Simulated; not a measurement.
# Photoemission of C(111) with CF3 on 25 % of the top atoms and H on the rest, part 2 of 4

Wanted: the XPS lines and the band structure of C(111) with CF3 on 25 % of the top atoms and H on the rest.

DFT, PBE, plane-wave PAW, scalar-relativistic; PAW set soft_1.

So far, gap on the k-mesh (eV): step 2 (relaxation) 2.92.

## Step 3: Bands by layer

The main run: bands along the zone's path, each state's share in the top and middle regions, the DOS and the planar potential. The cell holds 4 small cells, so the bands are unfolded.

Input file input.yaml:

```yaml
crystal:
  lattice:
    - [5.044499777, 0.0, 0.0]
    - [2.5222498885, 4.3686649563, 0.0]
    - [0.0, 0.0, 21.6679089229]
  atoms:
    - { symbol: F, position: [0.1413926515, 0.1415031722, 0.6931337505] }
    - { symbol: F, position: [0.7171041763, 0.1413926515, 0.6931337505] }
    - { symbol: F, position: [0.1415031722, 0.7171041763, 0.6931337505] }
    - { symbol: C, position: [0.0, 0.0, 0.6667325399] }
    - { symbol: H, position: [0.5027477274, -0.0055137607, 0.6364791847] }
    - { symbol: H, position: [-0.0055137607, 0.5027660333, 0.6364791847] }
    - { symbol: H, position: [0.5027660333, 0.5027477274, 0.6364791847] }
    - { symbol: C, position: [0.0, 0.0, 0.5911366482] }
    - { symbol: C, position: [0.5005068537, -0.0010199132, 0.5864237127] }
    - { symbol: C, position: [-0.0010199132, 0.5005130595, 0.5864237127] }
    - { symbol: C, position: [0.5005130595, 0.5005068537, 0.5864237127] }
    - { symbol: C, position: [0.8334475016, 0.3331063855, 0.5649975875] }
    - { symbol: C, position: [0.3333333333, 0.3333333333, 0.5641611444] }
    - { symbol: C, position: [0.8334461129, 0.8334475016, 0.5649975875] }
    - { symbol: C, position: [0.3331063855, 0.8334461129, 0.5649975875] }
    - { symbol: C, position: [0.8346495562, 0.33070057, 0.4932682104] }
    - { symbol: C, position: [0.3333333333, 0.3333333333, 0.4928615952] }
    - { symbol: C, position: [0.8346498738, 0.8346495562, 0.4932682104] }
    - { symbol: C, position: [0.33070057, 0.8346498738, 0.4932682104] }
    - { symbol: C, position: [0.166589891, 0.1665909092, 0.4692302331] }
    - { symbol: C, position: [0.6668191998, 0.166589891, 0.4692302331] }
    - { symbol: C, position: [0.1665909092, 0.6668191998, 0.4692302331] }
    - { symbol: C, position: [0.6666666667, 0.6666666667, 0.4699825986] }
    - { symbol: C, position: [0.1666666667, 0.1666666667, 0.398047275] }
    - { symbol: C, position: [0.6666666667, 0.1666666667, 0.398047275] }
    - { symbol: C, position: [0.1666666667, 0.6666666667, 0.398047275] }
    - { symbol: C, position: [0.6666666667, 0.6666666667, 0.398047275] }
    - { symbol: C, position: [0.0, 0.0, 0.374286233] }
    - { symbol: C, position: [0.5, 0.0, 0.374286233] }
    - { symbol: C, position: [0.0, 0.5, 0.374286233] }
    - { symbol: C, position: [0.5, 0.5, 0.374286233] }
    - { symbol: H, position: [0.0, 0.0, 0.323058401] }
    - { symbol: H, position: [0.5, 0.0, 0.323058401] }
    - { symbol: H, position: [0.0, 0.5, 0.323058401] }
    - { symbol: H, position: [0.5, 0.5, 0.323058401] }
kpoints:
  mp_grid: { grid: [6, 6, 1] }
scf:
  occupations: { method: fermi_dirac, width: 0.02 }
  n_extra_bands: 25
hamiltonian:
  xc: pbe
  pseudopotentials: { kind: paw, paw: { folder: soft_1 } }
output:
  forces: true
  write_potential: true
  volumetric_format: []
  dos:
    projected:
      site_lists:
        adsorbate: [3, 0, 1, 2, 4, 5, 6]
        layer_1: [7, 8, 9, 10]
        layer_2: [11, 12, 13, 14]
        layer_3: [15, 16, 17, 18]
        middle: [19, 20, 21, 22]
        other_layers: [23, 24, 25, 26, 27, 28, 29, 30, 31, 32, 33, 34]
    de: 0.05
    e_range: [-30, 12]
    method: { smearing: { sigma: 0.12, scheme: gaussian } }
  eigenstates:
    kpoints:
      - [0.33333333, -0.33333333, 0.0]
      - [0.25, -0.375, 0.0]
      - [0.16666667, -0.41666667, 0.0]
      - [0.08333333, -0.45833333, 0.0]
      - [0.0, 0.5, 0.0]
      - [-0.08333333, 0.45833333, 0.0]
      # [... 29 more points ...]
      - [0.25, 0.5, 0.0]
      - [0.29166667, -0.41666667, 0.0]
    e_range: [-8.0, 6.0]
    unfold:
      supercell_matrix: [[2, 0, 0], [0, 2, 0], [0, 0, 1]]
      layers:
        axis: 3
        edges: [0.138454, 0.42615, 0.42625, 0.573669, 0.573769, 0.877735]
efield:
  axis: 3
  dipole_correction: true
```

The run is started by

```
$ dft run input.yaml --threads 8 --pin off --max-ram 22528MiB --backend cpu --events-out ev --progress --plain --runs-dir out
```

Numbers of over 12 decimals in the logs are rounded to 6 here.

Output:

```text
[...]
Crystal: 35 atoms, lattice volume = 477.512 Å³
Basis set: ecut = 420 eV, 9415 PW (Γ), exchange–correlation on 72×72×300 points (8 copies of the dense FFT grid, shifted against one another)
Bands: 89, of which v1, the nominal top of the filled ones, is band 64 counted from 1 (63 counted from 0)
Symmetry: 3 space group operations
[...]
k-points: 8 of 36 (time reversal used)
[...]
SCF iter   1: F=—  HF=-8818.427237 eV  |F-HF|=—  |Δ(HF+E_count)|=         —  Δρ=9.23e-2  dr2=3.60e1  ethr=3.10e-3  p=-0.000 e·Å  D=-7.35e-7 V/Å  ΔV_dip=0.00 eV  dr2_dipole=1.40e-2  V_vac-E_F(+/−)=7.09/7.09 eV  ⟨swp⟩=9.0  Hψ=4394  notcnv=0  defer=65
[...]
SCF iter  10: F=-8806.138614 eV  HF=-8806.138614 eV  |F-HF|=5.58e-9  |Δ(HF+E_count)|=   3.32e-8  Δρ=1.26e-6  dr2=1.16e-8  ethr=7.81e-11  p=-0.186 e·Å  D=-7.06e-2 V/Å  ΔV_dip=1.53 eV  dr2_dipole=2.53e-9  V_vac-E_F(+/−)=3.78/2.25 eV  ⟨swp⟩=11.8  Hψ=5303  notcnv=0
SCF 1 converged in 10 iterations: F = -8806.138614 eV  dr2 = 1.16e-8
[...]
NSCF: frozen V_eff on 37 k-points
efield: sawtooth ramp at fractional position 0.9581 (kept from the solve that this one continues, or follows in the run), width 0.1000; the density the first Hamiltonian is built on has a dipole p = -0.186 e·Å; the dipole correction subtracts the counter field D = -7.06e-2 V/Å, which shifts the + side's vacuum level by +1.53 eV against the − side's; the planar-averaged density in the ramp window peaks in size at 5.3e-6 e/Å³
[...]
SCF converged after 10 iterations
Free energy (F): -8806.138614 eV
[...]
Internal energy: -8806.138614 eV  (E = F + TS)
E sigma→0 (E₀):  -8806.138614 eV
Fermi energy:    2.986020 eV
Dipole field:    D = -0.070685 V/Å  (p = -0.186530 e·Å, saw-weighted, corrected)
Work function:   Φ+ = 3.7829 eV   Φ− = 2.2515 eV
[...]
--- Forces (eV/Å), atoms counted from 1 ---
  atom   1  F      0.00158409     0.00075536    -0.00123317
  atom   2  F     -0.00144621     0.00099418    -0.00123317
  atom   3  F     -0.00013788    -0.00174954    -0.00123317
  atom   4  C     -0.00000000    -0.00000000     0.00132088
  atom   5  H      0.00003364     0.00024631    -0.00424724
  atom   6  H      0.00019649    -0.00015229    -0.00424724
  atom   7  H     -0.00023013    -0.00009402    -0.00424724
  atom   8  C      0.00000000     0.00000000     0.00345230
  atom   9  C      0.00013598    -0.00233513     0.00269495
  atom  10  C     -0.00209027     0.00104980     0.00269495
  atom  11  C      0.00195429     0.00128533     0.00269495
  atom  12  C      0.00017531     0.00070018    -0.00128929
  atom  13  C      0.00000000    -0.00000000    -0.00166502
  atom  14  C     -0.00069403    -0.00019827    -0.00128929
  atom  15  C      0.00051872    -0.00050191    -0.00128929
  atom  16  C      0.00008016     0.00002261     0.00202035
  atom  17  C     -0.00000000     0.00000000     0.00626538
  atom  18  C     -0.00005966     0.00005812     0.00202035
  atom  19  C     -0.00002050    -0.00008072     0.00202035
  atom  20  C     -0.00034829    -0.00029179    -0.00061035
  atom  21  C      0.00042684    -0.00015573    -0.00061035
  atom  22  C     -0.00007855     0.00044752    -0.00061035
  atom  23  C     -0.00000000    -0.00000000    -0.00138338
  atom  24  C     -0.02961432    -0.01708811    -0.95715266
  atom  25  C      0.02960590    -0.01710270    -0.95715266
  atom  26  C      0.00000842     0.03419081    -0.95715266
  atom  27  C     -0.00000000     0.00000000    -0.68563550
  atom  28  C      0.00000000    -0.00000000     0.72960231
  atom  29  C     -0.00000034     0.00317633     0.79717552
  atom  30  C      0.00275095    -0.00158787     0.79717552
  atom  31  C     -0.00275061    -0.00158846     0.79717552
  atom  32  H      0.00000000     0.00000000     0.10653494
  atom  33  H     -0.00000112    -0.00647239     0.10985398
  atom  34  H     -0.00560470     0.00323717     0.10985398
  atom  35  H      0.00560582     0.00323523     0.10985398
  max |Σ_I F_I| component: 1.28e-4 eV/Å
--- Band table (eV; the first three rows and the last of 8) ---
  k-point 0: bands = [... 60 lower, 0.4561, 0.4561, 1.5174, 1.5174, 4.4408, 5.9061, 6.2880, 6.9573, ... 21 higher]
  k-point 1: bands = [... 60 lower, 0.1455, 0.2197, 0.8051, 1.2582, 4.6062, 6.1205, 6.4156, 6.7366, ... 21 higher]
  k-point 2: bands = [... 60 lower, -0.8245, -0.5906, 0.1036, 0.6039, 5.0858, 6.4934, 6.7368, 6.8421, ... 21 higher]
  k-point 7: bands = [... 60 lower, -2.1417, -0.3513, -0.1916, -0.1006, 6.3667, 6.3733, 6.3768, 7.1242, ... 21 higher]
```

The job ended after 25 s (8 threads of INTEL XEON PLATINUM 8581C at 2.10GHz (Emerald Rapids), shared host; peak memory 2.8 GiB).

This step gave:

```yaml
fermi_energy: 2.986 eV
gap_on_the_k_mesh: 2.923 eV
zero_of_energy: valence-band maximum
share_of_occupied_states_in_no_projected_shell: 0.0039 of the occupied states in the window
upper_vacuum_level_less_the_lowest_empty_level_kohn_sham_affinity: 2.328 eV
```

A(k,E), total over k along the path and E. Zero: valence-band maximum.

Ten even steps from '_' (0.0 eV⁻¹) to '@' (4.5 eV⁻¹), each cell a mean:
```
::----::....====****++##%%%%++::----====----==----::::::::::
......::::....==::--==::::::--====----..--==::::::::........
........----..::++::::--------::==++------::--++==::::......
__________::--__..==----::::--++--....------::______________
______________::____::--==----..__..--______________________
________________::..____________::::________________________
__________________::--::..::::::____________________________
________________________..__________________________________
____________________________________________________________
____________________________________________________________
____________________________________________________________
______________________::++--________________________________
____________________--==..::++--____________________________
______________..--==++**@@@@++==--..________________________
____________::::::**==----::++++--==--______________________
________..::__..--++==**--**++----..::++--__________________
______....____==::::==______..====::::__::****++==..________
____::..____++::==--..______....--==::--::____..::==--..____
..::::::::++==++++++::::..::::==++==**----------::..::----..
%%**++::------::::..__......____..--::----====--==--....==%%
--==----++==::----....::::::::..--..::--==****++==++++==**--
::::::==--::==--......________....----::::::::__..--**++::::
```
Columns: k along the path (Å⁻¹) from 0 to 3.93; rows upwards: E (eV) from -6.23 to 7.17.

A(k,E), top over k along the path and E. Zero: valence-band maximum.

Values in eV⁻¹, 12 rows by 16 columns, each cell a mean:
```
0.34 0.27 0.30 0.51 0.69 0.57 0.65 0.58 0.52 0.59 0.48 0.47 0.44 0.30 0.25 0.32
0.34 0.38 0.38 0.39 0.70 0.59 0.43 0.51 0.70 0.58 0.40 0.42 0.49 0.42 0.39 0.33
0.01 0.01 0.01 0.01 0.04 0.39 0.58 0.57 0.24 0.03 0.07 0.06 0.04 0.04 0.01 0.01
0.00 0.00 0.00 0.00 0.01 0.01 0.02 0.02 0.01 0.00 0.00 0.00 0.00 0.00 0.00 0.00
0.00 0.00 0.00 0.00 0.00 0.00 0.01 0.01 0.00 0.00 0.00 0.00 0.00 0.00 0.00 0.00
0.00 0.00 0.00 0.00 0.00 0.01 0.01 0.01 0.00 0.00 0.00 0.00 0.00 0.00 0.00 0.00
0.00 0.00 0.00 0.00 0.01 0.11 0.24 0.21 0.05 0.01 0.00 0.00 0.00 0.00 0.00 0.00
0.01 0.01 0.02 0.11 0.20 0.51 0.68 0.67 0.39 0.18 0.02 0.02 0.02 0.01 0.01 0.01
0.02 0.03 0.15 0.09 0.33 0.41 0.23 0.27 0.38 0.25 0.27 0.25 0.10 0.04 0.03 0.02
0.16 0.23 0.19 0.48 0.45 0.17 0.04 0.07 0.31 0.36 0.35 0.21 0.25 0.28 0.23 0.16
0.54 0.50 0.46 0.46 0.54 0.39 0.37 0.41 0.47 0.56 0.51 0.73 0.81 0.62 0.40 0.54
0.69 0.60 0.75 0.68 0.52 0.58 0.60 0.63 0.51 0.57 0.59 0.71 0.59 0.76 0.93 0.70
```
Columns: k along the path (Å⁻¹) from 0 to 3.93; rows upwards: E (eV) from -6.23 to 7.17.

A(k,E), middle over k along the path and E. Zero: valence-band maximum.

Values in eV⁻¹, 12 rows by 16 columns, each cell a mean:
```
0.30 0.27 0.17 0.29 0.54 0.65 0.95 0.81 0.37 0.26 0.34 0.47 0.35 0.47 0.22 0.27
0.08 0.10 0.13 0.09 0.13 0.15 0.17 0.18 0.21 0.39 0.41 0.60 0.79 0.32 0.16 0.08
0.00 0.00 0.00 0.02 0.02 0.04 0.06 0.07 0.04 0.06 0.12 0.05 0.02 0.01 0.00 0.00
0.00 0.00 0.00 0.00 0.02 0.04 0.04 0.04 0.03 0.01 0.00 0.00 0.00 0.00 0.00 0.00
0.00 0.00 0.00 0.00 0.00 0.01 0.01 0.01 0.00 0.00 0.00 0.00 0.00 0.00 0.00 0.00
0.00 0.00 0.00 0.00 0.01 0.01 0.02 0.02 0.01 0.00 0.00 0.00 0.00 0.00 0.00 0.00
0.00 0.00 0.00 0.01 0.02 0.38 0.79 0.73 0.16 0.01 0.01 0.00 0.00 0.00 0.00 0.00
0.00 0.00 0.02 0.27 0.54 1.01 0.91 0.95 0.92 0.53 0.04 0.01 0.01 0.01 0.00 0.00
0.01 0.03 0.36 0.22 0.69 0.98 1.14 1.13 0.81 0.43 0.76 0.71 0.27 0.07 0.02 0.01
0.11 0.38 0.20 0.80 0.85 0.54 0.03 0.17 0.78 0.76 0.35 0.34 0.63 0.75 0.37 0.09
1.01 0.56 0.62 0.62 0.73 0.28 0.23 0.25 0.55 0.64 0.74 0.61 0.41 0.30 0.42 0.98
0.32 0.42 0.59 0.49 0.38 0.05 0.02 0.03 0.13 0.40 0.37 0.68 0.72 0.68 0.79 0.38
```
Columns: k along the path (Å⁻¹) from 0 to 3.93; rows upwards: E (eV) from -6.23 to 7.17.

A(k,E), bottom over k along the path and E. Zero: valence-band maximum.

Values in eV⁻¹, 12 rows by 16 columns, each cell a mean:
```
0.43 0.57 0.40 0.30 0.42 0.51 0.65 0.57 0.40 0.39 0.45 0.83 0.65 0.47 0.36 0.40
0.02 0.03 0.51 0.32 0.24 0.21 0.19 0.20 0.27 0.28 0.59 0.39 0.32 0.16 0.07 0.02
0.00 0.00 0.01 0.53 0.36 0.14 0.22 0.22 0.09 0.79 0.35 0.03 0.01 0.00 0.00 0.00
0.00 0.00 0.00 0.01 0.36 0.67 0.63 0.65 0.65 0.07 0.01 0.00 0.00 0.00 0.00 0.00
0.00 0.00 0.00 0.00 0.01 0.02 0.05 0.04 0.01 0.01 0.00 0.00 0.00 0.00 0.00 0.00
0.00 0.00 0.00 0.00 0.01 0.01 0.02 0.02 0.01 0.00 0.00 0.00 0.00 0.00 0.00 0.00
0.00 0.00 0.00 0.00 0.01 0.27 0.58 0.52 0.11 0.01 0.00 0.00 0.00 0.00 0.00 0.00
0.00 0.00 0.01 0.13 0.33 0.84 1.04 1.05 0.65 0.32 0.02 0.01 0.01 0.00 0.00 0.00
0.00 0.01 0.18 0.13 0.55 0.65 0.30 0.38 0.64 0.40 0.44 0.42 0.16 0.03 0.01 0.00
0.05 0.22 0.19 0.65 0.65 0.20 0.02 0.06 0.43 0.52 0.54 0.33 0.40 0.46 0.21 0.04
0.84 0.54 0.50 0.53 0.56 0.26 0.26 0.28 0.36 0.52 0.37 0.59 0.70 0.52 0.37 0.76
0.32 0.39 0.57 0.49 0.18 0.05 0.02 0.03 0.07 0.33 0.32 0.39 0.29 0.50 0.78 0.40
```
Columns: k along the path (Å⁻¹) from 0 to 3.93; rows upwards: E (eV) from -6.23 to 7.17.

Peaks of A(k,E) at the labelled points: for each region the eleven nearest the zero at most, each over 6 % of that point's highest, less those above the energy where the solved bands run out; weight and spread sum the levels within three half widths or 0.3 eV, so near peaks share levels. Peaks of the spectral function, the first 40 of 120 rows:

```tsv
point	weight on	E (eV)	A (1/eV)	weight near the peak	rms spread of levels (eV)
K	total	-6.17	1.043	0.263	0.146
K	total	-5.87	1.292	0.68	0.084
K	total	-5.71	3.303	0.984	0.11
K	total	-5.55	2.683	0.863	0.085
K	total	-5.05	5.559	2.703	0.087
K	total	-4.89	9.127	2.703	0.087
K	total	-4.53	4.098	0.994	0.142
K	total	-3.95	1.43	0.31	0.081
K	total	5.61	1.79	0.465	0.094
K	total	5.79	1.389	0.465	0.094
K	total	6.57	2.434	0.488	0.04
K	top	-6.17	0.571	0.16	0.148
K	top	-5.85	0.886	0.44	0.093
K	top	-5.71	1.934	0.71	0.115
K	top	-5.55	2.225	0.627	0.09
K	top	-5.07	1.239	0.473	0.092
K	top	-4.93	1.446	0.473	0.092
K	top	-4.53	1.468	0.312	0.131
K	top	-3.95	0.863	0.203	0.085
K	top	5.61	1.462	0.373	0.093
K	top	5.79	1.069	0.373	0.093
K	top	6.57	1.587	0.319	0.041
K	middle	-6.17	0.307	0.065	0.137
K	middle	-5.71	0.632	0.134	0.093
K	middle	-4.89	5.093	1.248	0.056
K	middle	-4.53	1.181	0.435	0.139
K	middle	-3.95	0.4	0.08	0.075
K	middle	6.57	0.678	0.141	0.039
K	middle	7.13	1.433	0.374	0.13
K	bottom	-5.71	0.736	0.14	0.078
K	bottom	-5.07	3.344	0.981	0.094
K	bottom	-4.87	2.78	0.981	0.094
K	bottom	-4.53	1.447	0.247	0.099
K	bottom	7.13	3.877	0.674	0.073
Γ	total	-5.45	4.125	0.801	0.106
Γ	total	-5.19	1.168	0.818	0.123
Γ	total	-4.43	5.745	0.904	0.012
Γ	total	-1.97	12.45	1.993	0
Γ	total	-1.25	7.002	2.952	0.09
Γ	total	-1.07	12.68	2.952	0.09
```

The DOS has structure finer than the step of the table below, so its rows give means over 1 eV, whole bins alone (the curve runs from -28.5 to 7.99 eV). Peaks (eV: height): total -6.8: 15.1, -6.1: 15.1, -5.5: 17.9, -4.1: 17.1; C 2p -6.1: 11.0, -4.8: 11.7, -4.1: 13.7, -2.9: 10.7; F 2p -10.1: 4.66, -6.8: 7.70, -5.5: 7.95; C 2s -18.3: 3.14, -15.9: 3.59, -15.6: 3.68, -14.6: 5.11; H 1s -4.1: 1.76, 4.9: 1.27, 6.6: 1.03, 7.8: 1.04.

DOS against E, zero at the valence-band maximum; means over each step; values in states/eV/cell:

```tsv
E (eV)	total	C 2p	F 2p	C 2s	H 1s	F 2s
-28	0.416	0.0231	0.0255	0.0759	0.00249	0.287
-27	0.00274	3.9e-4	3.3e-5	0	1.6e-5	0.00229
-26	4.00	0.556	0.0536	2.5e-4	0.0141	3.36
-25	0	0	0	0	0	0
-24	0	0	0	0	0	0
-23	0	0	0	0	0	0
-22	0	0	0	0	0	0
-21	0.0313	0.00321	9.8e-6	0.0268	0.00101	1.9e-5
-20	1.04	0.204	3.1e-4	0.800	0.0257	6.8e-4
-19	1.65	0.489	9.9e-4	1.10	0.0462	0.00218
-18	2.57	0.886	0.00243	1.59	0.0719	0.00469
-17	2.96	1.11	0.00481	1.74	0.0766	0.00673
-16	4.52	1.71	0.0147	2.62	0.129	0.0147
-15	4.30	1.63	0.0367	2.46	0.120	0.0223
-14	3.71	1.38	0.147	1.98	0.128	0.0666
-13	4.08	1.40	0.562	1.73	0.150	0.215
-12	4.83	2.75	0.310	1.44	0.205	0.0773
-11	6.18	3.77	0.340	1.71	0.266	0.0425
-10	8.64	3.79	2.78	1.43	0.273	0.296
-9	3.82	2.33	0.374	0.870	0.216	0.00869
-8	8.07	5.88	0.522	0.957	0.637	0.0142
-7	11.0	5.99	3.63	0.838	0.490	0.00787
-6	12.2	8.26	2.68	0.680	0.566	0.00573
-5	13.0	8.42	3.48	0.494	0.577	0.00273
-4	12.0	9.57	0.866	0.480	1.01	0.00621
-3	8.20	7.57	0.105	0.177	0.327	0.00149
-2	5.63	5.12	0.0681	0.108	0.309	0.00222
-1	3.07	2.74	0.0368	0.0671	0.212	0.00319
0	0.447	0.444	3.6e-4	2.6e-4	4.2e-5	2.3e-5
1	0	0	0	0	0	0
2	0	0	0	0	0	0
3	0.735	0.0912	2.4e-4	0.0336	0.156	8.1e-5
4	1.41	0.183	0.00140	0.103	0.319	1.0e-3
5	5.11	1.44	0.198	0.679	0.505	0.0650
6	10.1	3.77	0.488	1.54	0.655	0.123
7	12.8	5.04	0.202	1.86	0.723	0.0486
```

Simulated valence spectra by photon energy, shown to 13 eV, since a deeper line would dwarf them at some energies; the 100 % can be that line's tail at the edge; this run's widths, added to any smearing of the DOS itself: Gaussian 0.6 eV, Lorentzian 0.1 eV plus 0.05 an eV of depth. Intensity against binding energy, zero at the valence-band maximum; values in % of the maximum within 13 eV:

```tsv
binding energy (eV)	21.2 eV	60 eV	1486.7 eV	5414.7 eV
-1.0	1.16	0.778	1.09	1.03
-0.5	1.88	1.08	1.31	1.17
0.0	5.46	2.32	2.00	1.54
0.5	10.9	4.29	3.53	2.68
1.0	22.0	8.54	6.53	4.82
1.5	35.2	13.7	9.95	7.09
2.0	42.0	16.3	11.4	7.85
2.5	54.8	21.3	15.1	10.4
3.0	61.6	24.8	17.5	11.8
3.5	67.2	30.6	23.9	16.5
4.0	85.1	45.9	38.0	25.9
4.5	88.5	57.4	49.7	33.1
5.0	94.5	83.1	69.1	40.7
5.5	99.8	99.0	82.8	47.8
6.0	89.5	78.8	70.6	45.0
6.5	79.1	81.2	74.1	46.7
7.0	75.2	75.9	73.5	49.3
7.5	61.8	47.1	53.3	42.4
8.0	51.9	33.0	45.0	40.8
8.5	36.9	23.9	38.3	37.1
9.0	32.9	26.2	46.5	46.1
9.5	39.6	40.6	69.7	68.6
10.0	49.7	56.5	99.0	98.6
10.5	42.7	43.1	85.6	88.4
11.0	28.6	28.3	67.4	72.6
11.5	-	22.6	60.5	66.7
12.0	-	19.3	57.4	64.8
12.5	-	18.5	63.5	73.4
```

Maxima picked by a test of local sharpness, so broad peaks and shoulders can be missing; peaks within 0.45 eV of a curve's cut are left out. Valence peaks, by row:

```tsv
photon energy (eV)	binding energy (eV)	height (% of the maximum within 13 eV)	main shell	its share (%)
21.2	10.08	50	C 2p	56.39
21.2	5.431	100	C 2p	59.75
60	26.18	10.09	F 2s	79.61
60	12.98	19.26	F 2p	46.57
60	10.03	56.63	F 2p	71.04
60	6.731	84.76	F 2p	79.92
60	5.431	100	F 2p	77.83
1487	26.18	191.5	F 2s	99.18
1487	14.53	68.28	C 2s	84.19
1487	13.23	74.87	C 2s	61.82
1487	10.08	100	C 2s	36.36
1487	6.781	78.54	F 2p	64.93
1487	5.431	83.14	F 2p	71
5415	26.18	271.7	F 2s	99.53
5415	14.53	80.51	C 2s	85.49
5415	13.23	87.85	C 2s	62.75
5415	10.13	100	C 2s	44.44
5415	6.831	50.28	C 2s	47.93
5415	5.531	47.86	F 2p	51.45
```

(Continued in part 3 of 4.)

[Logs are printed without paths, hosts, clocks, repeated set-up lines and the standing remarks that a program may print on its own settings, such as how far it seeks lower states.]

[Hosts, paths, dates, database ids (printed as entryN), source tags and the programs' standing remarks are cut or masked in the printed files.]

[Maps of the electrostatic potential energy from the program leave out the sawtooth potential of an applied field or a dipole correction, so their vacuum need not be flat; work functions include it.]
